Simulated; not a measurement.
# K on Fe(110): change of the work function, part 2 of 4

How does one ordered layer of K (longbridge site) change the work function of Fe(110), and what dipole does each adsorbate carry?

Plane-wave DFT, PBE, built-in PAW (the session's first sound run).

So far, work function, upper face (eV): step 2 (the clean slab) 4.73.

## (3) Adsorbate added

System of this step: KFe16 (K/Fe(110)). The cell holds 17 atoms: 16 Fe and 1 K. Its edges and angles: a = 4.971 Å, b = 4.971 Å, c = 27.214 Å, α = 90.0°, β = 90.0°, γ = 70.5°. Vacuum lies along c.

The clean slab as it ended is repeated in the plane and the adsorbate is set on one face; the cell's size fixes the coverage, and the k-mesh shrinks with it to keep the sampling density about even. Adsorbate and upper layers relax, since the dipole depends on the height.

File input.yaml:

```yaml
crystal:
  lattice:
    - [4.058792924, -2.87, 0.0]
    - [4.058792924, 2.87, 0.0]
    - [0.0, 0.0, 27.213597008]
  atoms:
    - { symbol: Fe, position: [0.0, 0.0, 0.3307170308], spin: 2.66 }
    - { symbol: Fe, position: [0.25, 0.25, 0.4052899166], spin: 2.4 }
    - { symbol: Fe, position: [0.0, 0.0, 0.4789971749], spin: 2.36 }
    - { symbol: Fe, position: [0.25, 0.25, 0.5512729726], spin: 2.61 }
    - { symbol: Fe, position: [0.0, 0.5, 0.3307170308], spin: 2.66 }
    - { symbol: Fe, position: [0.25, 0.75, 0.4052899166], spin: 2.4 }
    - { symbol: Fe, position: [0.0, 0.5, 0.4789971749], spin: 2.36 }
    - { symbol: Fe, position: [0.25, 0.75, 0.5512729726], spin: 2.61 }
    - { symbol: Fe, position: [0.5, 0.0, 0.3307170308], spin: 2.66 }
    - { symbol: Fe, position: [0.75, 0.25, 0.4052899166], spin: 2.4 }
    - { symbol: Fe, position: [0.5, 0.0, 0.4789971749], spin: 2.36 }
    - { symbol: Fe, position: [0.75, 0.25, 0.5512729726], spin: 2.61 }
    - { symbol: Fe, position: [0.5, 0.5, 0.3307170308], spin: 2.66 }
    - { symbol: Fe, position: [0.75, 0.75, 0.4052899166], spin: 2.4 }
    - { symbol: Fe, position: [0.5, 0.5, 0.4789971749], spin: 2.36 }
    - { symbol: Fe, position: [0.75, 0.75, 0.5512729726], spin: 2.61 }
    - { symbol: K, position: [0.0, 0.0, 0.6692829692] }
magnetization:
  spin_polarized: true
kpoints:
  mp_grid: { grid: [7, 7, 1] }
hamiltonian:
  xc: pbe
scf:
  occupations: { method: fermi_dirac, width: 0.1 }
  convergence: { dr2_threshold: 1.0e-08 }
efield:
  axis: 3
  dipole_correction: true
  ramp_position: 0.97
  ramp_width: 0.06
relax:
  f_tol: 0.02
  max_steps: 60
  constraints: [{ sites: [0, 1, 4, 5, 8, 9, 12, 13] }]
output:
  bader: true
  dos: { projected: true, e_range: [-8, 4] }
  write_potential: true
  write_density: true
  volumetric_format: npy
  elf: true
```

Run with:

```sh
$ dft run input.yaml --threads 4 --pin off --max-ram 12288MiB --backend cpu --events-out ev --progress --plain --runs-dir out
```

Numbers of over 12 decimals in the logs are rounded to 6 here.

The program printed:

```text
[...]
Crystal: 17 atoms, lattice volume = 634.008 Å³
Basis set: ecut = 420 eV, 12451 PW (Γ), exchange–correlation on 72×72×384 points (8 copies of the dense FFT grid, shifted against one another)
Bands: 184, of which v1, the nominal top of the filled ones, is band 133 counted from 1 (132 counted from 0)
Symmetry: 4 space group operations
k-points: 16 of 49
[...]
Starting moments: Σ|m| = 40.12 μB on 16 of 17 sites
[...]
SCF iter   1: F=—  HF=-73218.210472 eV  |F-HF|=—  |Δ(HF+E_count)|=         —  Δρ=3.79e-2 (↑1.36e-2 ↓3.79e-2)  dr2=4.56e1  dr2_m=1.74e0  M=38.592 μB ∫|m|=39.017 μB  β_m=1.00  ethr=3.10e-3  p=0.000 e·Å  D=5.32e-6 V/Å  ΔV_dip=-0.00 eV  dr2_dipole=1.48e0  V_vac-E_F(+/−)=7.48/7.48 eV  ⟨swp⟩=9.8  Hψ=30278  notcnv=0  defer=333
[...]
SCF iter  22: F=-73219.452167 eV  HF=-73219.452167 eV  |F-HF|=6.74e-9  |Δ(HF+E_count)|=   3.54e-9  Δρ=2.75e-7 (↑2.18e-7 ↓2.75e-7)  dr2=6.03e-9  dr2_m=1.21e-10  M=39.959 μB ∫|m|=41.794 μB  ethr=3.77e-12  p=0.334 e·Å  D=9.54e-2 V/Å  ΔV_dip=-2.60 eV  dr2_dipole=1.94e-9  V_vac-E_F(+/−)=2.14/4.74 eV  ⟨swp⟩=16.2  Hψ=44292  notcnv=0
SCF 1 converged in 22 iterations: F = -73219.452167 eV  dr2 = 6.03e-9
[...]
relax step   1: F+E_penalty+E_count = -73219.45216728 eV  Δ(F+E_penalty+E_count) = +0.000e0 eV  max|allowed force component| = 3.672e-1 eV/Å  Δτ_max = 0.0000 Å  (22 SCF iters, accepted)
[...]
SCF iter  13: F=-73219.476084 eV  HF=-73219.476084 eV  |F-HF|=1.69e-9  |Δ(HF+E_count)|=   1.98e-9  Δρ=3.59e-7 (↑2.51e-7 ↓3.59e-7)  dr2=2.52e-9  dr2_m=1.30e-10  M=39.977 μB ∫|m|=41.821 μB  ethr=1.00e-12  p=0.340 e·Å  D=9.69e-2 V/Å  ΔV_dip=-2.64 eV  dr2_dipole=6.64e-13  V_vac-E_F(+/−)=2.10/4.74 eV  ⟨swp⟩=10.7  Hψ=36350  notcnv=0
SCF 2 converged in 13 iterations: F = -73219.476084 eV  dr2 = 2.52e-9
[...]
relax step   2: F+E_penalty+E_count = -73219.47608350 eV  Δ(F+E_penalty+E_count) = -2.392e-2 eV  max|allowed force component| = 3.115e-1 eV/Å  Δτ_max = 0.0561 Å  (13 SCF iters, accepted)
SCF iter   1: F=—  HF=-73219.521194 eV  |F-HF|=—  |Δ(HF+E_count)|=         —  Δρ=1.89e-3 (↑1.10e-3 ↓1.89e-3)  dr2=1.06e-1  dr2_m=9.34e-3  M=39.922 μB ∫|m|=41.805 μB  β_m=1.00  ethr=3.78e-4  p=0.340 e·Å  D=9.69e-2 V/Å  ΔV_dip=-2.64 eV  dr2_dipole=2.48e-3  V_vac-E_F(+/−)=2.11/4.75 eV  ⟨swp⟩=5.8  Hψ=15335  notcnv=0  defer=522
[...]
SCF iter  14: F=-73219.517467 eV  HF=-73219.517467 eV  |F-HF|=3.09e-9  |Δ(HF+E_count)|=   1.60e-9  Δρ=2.36e-7 (↑2.10e-7 ↓2.36e-7)  dr2=2.83e-9  dr2_m=6.11e-11  M=39.977 μB ∫|m|=41.852 μB  ethr=3.69e-12  p=0.362 e·Å  D=1.03e-1 V/Å  ΔV_dip=-2.81 eV  dr2_dipole=8.37e-10  V_vac-E_F(+/−)=1.92/4.74 eV  ⟨swp⟩=12.0  Hψ=36777  notcnv=0
SCF 3 converged in 14 iterations: F = -73219.517467 eV  dr2 = 2.83e-9
relax step   3: F+E_penalty+E_count = -73219.51746746 eV  Δ(F+E_penalty+E_count) = -4.138e-2 eV  max|allowed force component| = 3.147e-2 eV/Å  Δτ_max = 0.1949 Å  (14 SCF iters, accepted)
SCF iter   1: F=—  HF=-73219.517074 eV  |F-HF|=—  |Δ(HF+E_count)|=         —  Δρ=4.67e-4 (↑3.85e-4 ↓4.67e-4)  dr2=2.44e-3  dr2_m=8.55e-4  M=39.918 μB ∫|m|=41.794 μB  β_m=1.00  ethr=1.31e-5  p=0.362 e·Å  D=1.03e-1 V/Å  ΔV_dip=-2.81 eV  dr2_dipole=1.16e-3  V_vac-E_F(+/−)=1.92/4.74 eV  ⟨swp⟩=3.0  Hψ=11780  notcnv=0  defer=562
[...]
SCF iter  12: F=-73219.518102 eV  HF=-73219.518102 eV  |F-HF|=5.14e-9  |Δ(HF+E_count)|=   3.06e-9  Δρ=4.05e-7 (↑2.28e-7 ↓4.05e-7)  dr2=4.45e-9  dr2_m=2.70e-10  M=39.911 μB ∫|m|=41.784 μB  ethr=1.17e-12  p=0.365 e·Å  D=1.04e-1 V/Å  ΔV_dip=-2.84 eV  dr2_dipole=1.27e-9  V_vac-E_F(+/−)=1.90/4.74 eV  ⟨swp⟩=11.4  Hψ=36924  notcnv=0
SCF 4 converged in 12 iterations: F = -73219.518102 eV  dr2 = 4.45e-9
relax step   4: F+E_penalty+E_count = -73219.51810248 eV  Δ(F+E_penalty+E_count) = -6.350e-4 eV  max|allowed force component| = 1.047e-2 eV/Å  Δτ_max = 0.0323 Å  (12 SCF iters, accepted)
NSCF: frozen V_eff on 16 k-points
[...]
SCF converged after 12 iterations
Magnetization: 39.9114 μB (152.4557 up, 112.5443 down)
Absolute magnetization: 41.7851 μB (∫|ρ↑−ρ↓|, with the PAW one-centre terms)
[...]
Per-site moments (μB) at R_I (Å): [(2.656327, 1.025266), (2.412056, 1.020982), (2.349848, 1.004399), (2.615430, 1.014503), (2.657828, 1.025266), (2.400702, 1.016589), (2.397963, 1.014503), (2.560874, 1.002113), (2.657828, 1.025266), (2.400702, 1.016589), (2.397963, 1.014503), (2.560874, 1.002113), (2.656864, 1.025266), (2.412056, 1.020982), (2.352133, 1.002113), (2.615430, 1.014503), (-0.011302, 1.347706)]
Free energy (F): -73219.518102 eV
[...]
Internal energy: -73218.903043 eV  (E = F + TS)
E sigma→0 (E₀):  -73219.210573 eV
Entropy (-TS):   -0.615060 eV (-36.180 meV/atom)
Fermi energy:    3.568803 eV
Dipole field:    D = 0.104216 V/Å  (p = 0.365146 e·Å, saw-weighted, corrected)
Work function:   Φ+ = 1.9007 eV   Φ− = 4.7369 eV
[...]
--- Forces (eV/Å), atoms counted from 1 ---
  atom   1  Fe     0.00000000     0.00000000     0.27883578
  atom   2  Fe    -0.00113146     0.00000000    -0.26161986
  atom   3  Fe     0.00000000     0.00000000     0.00291954
  atom   4  Fe     0.00179720     0.00000000    -0.00129574
  atom   5  Fe     0.00000000     0.00000000     0.27597127
  atom   6  Fe     0.00000000     0.00595811    -0.29139435
  atom   7  Fe    -0.00000000     0.00000000     0.00106736
  atom   8  Fe     0.00000000    -0.00392105    -0.00905387
  atom   9  Fe     0.00000000     0.00000000     0.27597127
  atom  10  Fe     0.00000000    -0.00595811    -0.29139435
  atom  11  Fe    -0.00000000     0.00000000     0.00106736
  atom  12  Fe     0.00000000     0.00392105    -0.00905387
  atom  13  Fe     0.00000000     0.00000000     0.27698627
  atom  14  Fe     0.00113146     0.00000000    -0.26161986
  atom  15  Fe     0.00000000     0.00000000     0.00341694
  atom  16  Fe    -0.00179720     0.00000000    -0.00129574
  atom  17  K      0.00000000     0.00000000     0.01046986
  max |Σ_I F_I| component: 2.20e-5 eV/Å
--- Band table (eV; the first three rows and the last of 32) ---
  k-point 0 ↑: bands = [... 129 lower, 2.4823, 2.4878, 2.4882, 2.4919, 2.5111, 2.5657, 2.5957, 2.7912, ... 47 higher]
  k-point 1 ↑: bands = [... 129 lower, 2.4730, 2.4784, 2.4917, 2.4951, 2.5091, 2.5427, 2.6007, 2.6171, ... 47 higher]
  k-point 2 ↑: bands = [... 129 lower, 2.4245, 2.4454, 2.4532, 2.4664, 2.5129, 2.5285, 2.5381, 2.5580, ... 47 higher]
  k-point 15 ↓: bands = [... 129 lower, 4.6417, 4.6773, 4.7908, 4.7932, 4.8152, 4.8396, 4.9269, 5.0062, ... 47 higher]
--- Relaxed structure (4 steps of the walk, 4 accepted, 0 SCFs on fresh bases) ---
  F+E_penalty+E_count = -73219.51810248 eV   max|allowed force component| = 1.047e-2 eV/Å
  atoms:
    - { symbol: Fe, position: [0.0, 0.0, 0.3307170308] }
    - { symbol: Fe, position: [0.25, 0.25, 0.405290] }
    - { symbol: Fe, position: [0.0, 0.0, 0.479078] }
    - { symbol: Fe, position: [0.249910, 0.249910, 0.552790] }
    - { symbol: Fe, position: [0.0, 0.5, 0.3307170308] }
    - { symbol: Fe, position: [0.25, 0.75, 0.405290] }
    - { symbol: Fe, position: [0.0, 0.5, 0.479395] }
    - { symbol: Fe, position: [0.251349, 0.748651, 0.551154] }
    - { symbol: Fe, position: [0.5, 0.0, 0.3307170308] }
    - { symbol: Fe, position: [0.75, 0.25, 0.405290] }
    - { symbol: Fe, position: [0.5, 0.0, 0.479395] }
    - { symbol: Fe, position: [0.748651, 0.251349, 0.551154] }
    - { symbol: Fe, position: [0.5, 0.5, 0.3307170308] }
    - { symbol: Fe, position: [0.75, 0.75, 0.405290] }
    - { symbol: Fe, position: [0.5, 0.5, 0.478914] }
    - { symbol: Fe, position: [0.750090, 0.750090, 0.552790] }
    - { symbol: K, position: [0.0, 0.0, 0.658870] }
--- Bader charges: 17 sites ---
  site symbol  charge [e]  shift [e]    m [muB]
     0     Fe     -0.0179     0.0001     2.6969
     1     Fe      0.0187     0.0001     2.3615
     2     Fe      0.0090     0.0000     2.3049
     3     Fe     -0.1585     0.0001     2.6198
     4     Fe     -0.0175     0.0001     2.6990
     5     Fe      0.0165     0.0001     2.3511
     6     Fe      0.0203     0.0000     2.3516
     7     Fe     -0.1594     0.0000     2.5692
     8     Fe     -0.0176     0.0001     2.6990
     9     Fe      0.0165     0.0001     2.3511
    10     Fe      0.0202     0.0000     2.3516
    11     Fe     -0.1594     0.0000     2.5692
    12     Fe     -0.0179     0.0001     2.6977
    13     Fe      0.0187     0.0001     2.3615
    14     Fe      0.0069     0.0000     2.3079
    15     Fe     -0.1585     0.0001     2.6198
    16      K      0.5799     0.0000    -0.0003
  estimated error of the sums over rays = 5.5e-4 e
```

The job ended after 13 min (4 threads of Arm Neoverse V2, shared host; peak memory 4.7 GiB; 51 min of CPU time).

Step by step:

| step | energy less that of the first step (eV) | largest force component (eV/Å) |
| --- | --- | --- |
| 1 | 0.0000 | 0.3672 |
| 2 | -0.0239 | 0.3115 |
| 3 | -0.0653 | 0.0315 |
| 4 | -0.0659 | 0.0105 |

The run keeps the 4 symmetry operations that it works with, so distortions that break them were not tested.

The atoms that moved most (Å):

```csv
atom,dx,dy,dz,length
K17,0.000,0.000,-0.283,0.283
Fe16,0.001,0.000,0.041,0.041
Fe4,-0.001,0.000,0.041,0.041
Fe11,0.000,0.000,0.011,0.011
Fe7,0.000,0.000,0.011,0.011
Fe8,0.000,-0.008,-0.003,0.008
Fe12,0.000,0.008,-0.003,0.008
```

This step gave:

```yaml
energy_at_zero_smearing: -73219.2106 eV
total_moment: 39.91 μB
work_function_upper_face: 1.901 eV
work_function_lower_face: 4.737 eV
dipole_along_the_normal: 0.3651 e·Å
step_between_the_vacuum_levels: -2.836 eV
```

Running mean over 2.029 Å of the planar mean; the ramp of the sawtooth is left out. Table of electron's electrostatic potential energy less the Fermi level by z:

| z (Å) | electron's electrostatic potential energy less the Fermi level (eV) |
| --- | --- |
| 4 | 4.74 |
| 5 | 4.73 |
| 6 | 4.67 |
| 7 | 3.89 |
| 8 | -3.19 |
| 9 | -9.40 |
| 10 | -9.47 |
| 11 | -9.47 |
| 12 | -9.63 |
| 13 | -9.53 |
| 14 | -9.97 |
| 15 | -9.44 |
| 16 | -3.83 |
| 17 | 0.505 |
| 18 | -1.34 |
| 19 | -0.254 |
| 20 | 1.35 |
| 21 | 1.74 |
| 22 | 1.85 |
| 23 | 1.89 |
| 24 | 1.90 |

The density of states has structure finer than the step of the table below, so its rows give means over 0.5 eV, whole bins alone (the curve runs from -8 to 1.98 eV). Peaks (eV: height): total -3.28: 42.1, -3.22: 40.0, -1.41: 59.4, -1.17: 74.1, -1.08: 72.6, -0.99: 61.2, 1.95: 44.4; up -3.28: 36.2, -3.22: 34.4, -1.41: 32.8, -1.17: 45.3, -1.08: 43.4, -0.99: 40.9, -0.93: 38.7; down -1.41: 26.6, -1.08: 29.2, -0.75: 25.9, -0.57: 21.1, 1.41: 28.2, 1.80: 28.9, 1.95: 41.8.

Table of density of states by energy, zero at the Fermi level; means over each step; values in states/eV a cell:

| energy (eV) | total | up | down |
| --- | --- | --- | --- |
| -7.5 | 0.890 | 0.464 | 0.426 |
| -7.0 | 0.971 | 0.501 | 0.470 |
| -6.5 | 1.76 | 1.03 | 0.732 |
| -6.0 | 2.16 | 1.23 | 0.928 |
| -5.5 | 2.58 | 1.23 | 1.35 |
| -5.0 | 4.13 | 3.19 | 0.941 |
| -4.5 | 10.1 | 8.12 | 1.97 |
| -4.0 | 15.8 | 13.7 | 2.09 |
| -3.5 | 15.5 | 11.8 | 3.64 |
| -3.0 | 26.7 | 21.5 | 5.21 |
| -2.5 | 29.1 | 20.9 | 8.20 |
| -2.0 | 19.3 | 12.1 | 7.20 |
| -1.5 | 36.6 | 23.3 | 13.2 |
| -1.0 | 52.5 | 31.9 | 20.6 |
| -0.5 | 30.3 | 13.0 | 17.3 |
| 0.0 | 18.6 | 8.28 | 10.4 |
| 0.5 | 12.5 | 3.33 | 9.14 |
| 1.0 | 17.0 | 3.22 | 13.7 |
| 1.5 | 27.8 | 3.44 | 24.3 |

Projected DOS per atom over height of the atomic layer and energy from the Fermi level. Layers: Fe4 Fe4 Fe4 Fe4 K from below.

Values in states/eV, 22 rows by 5 columns, each cell a mean:
```
1.82 1.77 1.69 1.72 0.31
1.35 1.28 1.32 1.35 0.49
1.03 0.68 0.68 1.06 0.53
0.71 0.44 0.44 0.75 0.62
1.30 1.06 1.11 1.19 0.40
1.90 1.78 1.71 1.72 0.29
2.74 3.28 3.19 2.96 0.55
2.62 2.44 2.50 2.60 0.15
1.48 0.89 0.89 1.45 0.09
1.90 1.36 1.36 1.86 0.06
1.65 1.50 1.45 1.72 0.06
1.40 1.65 1.69 1.42 0.02
0.84 0.83 0.81 0.83 0.02
0.74 0.99 1.03 0.78 0.02
0.41 0.69 0.75 0.45 0.02
0.20 0.25 0.26 0.21 0.01
0.12 0.17 0.17 0.13 0.01
0.12 0.16 0.15 0.12 0.01
0.09 0.14 0.14 0.09 0.01
0.03 0.10 0.10 0.04 0.00
0.02 0.09 0.09 0.03 0.00
0.01 0.05 0.05 0.02 0.00
```
Columns: height of the atomic layer (Å) from 9 to 17.9 (not evenly spaced); rows upwards: energy from the Fermi level (eV) from -7.96 to 1.95.

Projected DOS per atom, spin up over height of the atomic layer and energy from the Fermi level. Layers: Fe4 Fe4 Fe4 Fe4 K from below.

Ten even steps from '0' (0.00 states/eV) to '9' (2.19 states/eV), each cell a mean:
```
00000
00001
00001
00001
13321
24420
79970
96680
52240
63360
64460
55650
32220
24430
12210
00000
00000
00000
00000
00000
00000
00000
```
Columns: height of the atomic layer (Å) from 9 to 17.9 (not evenly spaced); rows upwards: energy from the Fermi level (eV) from -7.96 to 1.95.

Projected DOS per atom, spin down over height of the atomic layer and energy from the Fermi level. Layers: Fe4 Fe4 Fe4 Fe4 K from below.

Ten even steps from '_' (0.00 states/eV) to '@' (1.73 states/eV), each cell a mean:
```
@@@@%%@@..
##****##..
++----++..
--....--..
++::::==__
##====**__
****++##::
--****==__
::::::::__
::----::__
..::::..__
....::..__
__......__
__________
__________
__________
__________
__________
__________
__________
__________
__________
```
Columns: height of the atomic layer (Å) from 9 to 17.9 (not evenly spaced); rows upwards: energy from the Fermi level (eV) from -7.96 to 1.95.

Site moment by atom:

```
atom  site moment (μB)
 Fe1              2.66
 Fe2              2.41
 Fe3              2.35
 Fe4              2.62
 Fe5              2.66
 Fe6              2.40
 Fe7              2.40
 Fe8              2.56
 Fe9              2.66
Fe10              2.40
Fe11              2.40
Fe12              2.56
Fe13              2.66
Fe14              2.41
Fe15              2.35
Fe16              2.62
 K17             -0.01
```

Spin density in the ca plane at fractional y = 0.000, with atoms of Fe and K within 0.2 Å of it.

Ten even steps from '0' (0.0 e/Å³) to '9' (4.8 e/Å³), each cell a mean:
```
15620000000155100000000000000000000000000000
00000000000000000000000000000000000000000000
00000000000000000000000000000000000000000000
00000000000000000000000000000000000000000000
01100000000001000000000000000000000000000000
15620000000156200000000000000000000000000000
28920000000178200000000000000000000000000000
02210000000022100000000000000000000000000000
00000000000000000000000000000000000000000000
00000000000000000000000000000000000000000000
00000000000000000000000000000000000000000000
02210000000022100000000000000000000000000000
28930000000179200000000000000000000000000000
```
Columns run along c (16.0 Å, from fractional 0.31 to 0.90 of the cell), rows up along a (5.0 Å). Atoms in or near the plane, at fractional coordinates: Fe at (0.33, 0.00), Fe at (0.48, 0.00), Fe at (0.33, 0.50), Fe at (0.48, 0.50), K at (0.66, 0.00).

Electrostatic potential energy in the ca plane at fractional y = 0.000, with atoms of Fe and K within 0.2 Å of it. With pseudopotentials it is smooth inside the atoms' cores, unlike the true potential.

Ten even steps from '0' (-49 eV) to '9' (7 eV), each cell a mean:
```
20027999998300279999999851015899999999999999
64368999999743689999999975457899999999999999
98899999999988999999999998888999999999999999
88889999999988999999999999999999999999999999
63368999999643689999999999999999999999999999
20027999998300279999999999999999999999999999
10016999997200169999999999999999999999999999
41148999998511479999999999999999999999999999
86689999999866899999999999999999999999999999
98899998999988999999999999899999999999999999
86689999999866899999999987678999999999999999
41148999998511489999999862136899999999999999
10016999997200169999999840014899999999999999
```
Columns run along c (16.0 Å, from fractional 0.31 to 0.90 of the cell; values clipped at the 3rd and 97th percentile), rows up along a (5.0 Å). Atoms in or near the plane, at fractional coordinates: Fe at (0.33, 0.00), Fe at (0.48, 0.00), Fe at (0.33, 0.50), Fe at (0.48, 0.50), K at (0.66, 0.00).

ELF in the ca plane at fractional y = 0.000, with atoms of Fe and K within 0.2 Å of it. It is the smooth field of the valence electrons, not physical close to the nuclei.

Ten even steps from '0' (0.00) to '9' (0.87), each cell a mean:
```
47842333332478523334431399899610012211000000
23322332332233223323441169998400012211000000
22223332334322234333442015764100012211000000
22223332334222234333343100110000122210000000
24422332332234223323344310000001222110000000
47842333332478523433444431100112222110000000
58952343332489523433454432111122322110000000
36632333332256323333444321000012222110000000
22223332333222233323343200000000122210000000
32234432344322344333342002431000112211000000
22223332333222233323441048986200012211000000
36632332332356323333431289999510012211000000
59952343332499523434431499799720012211000000
```
Columns run along c (16.0 Å, from fractional 0.31 to 0.90 of the cell), rows up along a (5.0 Å). Atoms in or near the plane, at fractional coordinates: Fe at (0.33, 0.00), Fe at (0.48, 0.00), Fe at (0.33, 0.50), Fe at (0.48, 0.50), K at (0.66, 0.00).

The relaxation took 4 steps and lowered the energy by 0.066 eV; the largest force on the free atoms ends at 0.010 eV/Å.

By hand: a sheet of dipoles makes a step −p/(ε₀A) in the electron's potential. With e/ε₀ = 180.95 V·Å, p = 0.3651 e·Å and A = 23.30 Å², that is −180.95 × (0.3651) / 23.30 = -2.836 eV, and the two vacuum levels of the run differ by -2.836 eV.

The covered face has 1.90 eV, -2.83 eV against the clean one; the bare back face has moved by -0.01 eV, a measure of how thin the slab is.

## (4) Work function against coverage

This step: plane-wave DFT, PBE, built-in PAW; work function against coverage.

The runs are now put side by side.

Numbers from this step:

```yaml
work_function_of_the_clean_face: 4.728 eV
largest_change_of_the_work_function: -2.828 eV
```

Table of work function of the covered face by coverage:

| coverage (adsorbates/nm²) | work function of the covered face (eV) |
| --- | --- |
| 0.00 | 4.73 |
| 4.29 | 1.90 |

The dipole per adsorbate comes from the change of the cell's dipole. Coverage, by row:

```csv
coverage (1/nm²),coverage (ML),work function (eV),change (eV),"dipole per adsorbate, positive end outwards (debye)",mean height of the added atoms over the highest substrate atom (Å)
4.292,0.25,1.901,-2.828,1.741,2.887
```

(Continued in part 3 of 4.)

[Logs are printed without paths, hosts, clocks, repeated set-up lines and the standing remarks that a program may print on its own settings, such as how far it seeks lower states.]

[Hosts, paths, dates, database ids (printed as entryN), source tags and the programs' standing remarks are cut or masked in the printed files.]

[Maps of the electrostatic potential energy from the program leave out the sawtooth potential of an applied field or a dipole correction, so their vacuum need not be flat; planar profiles and work functions include it.]
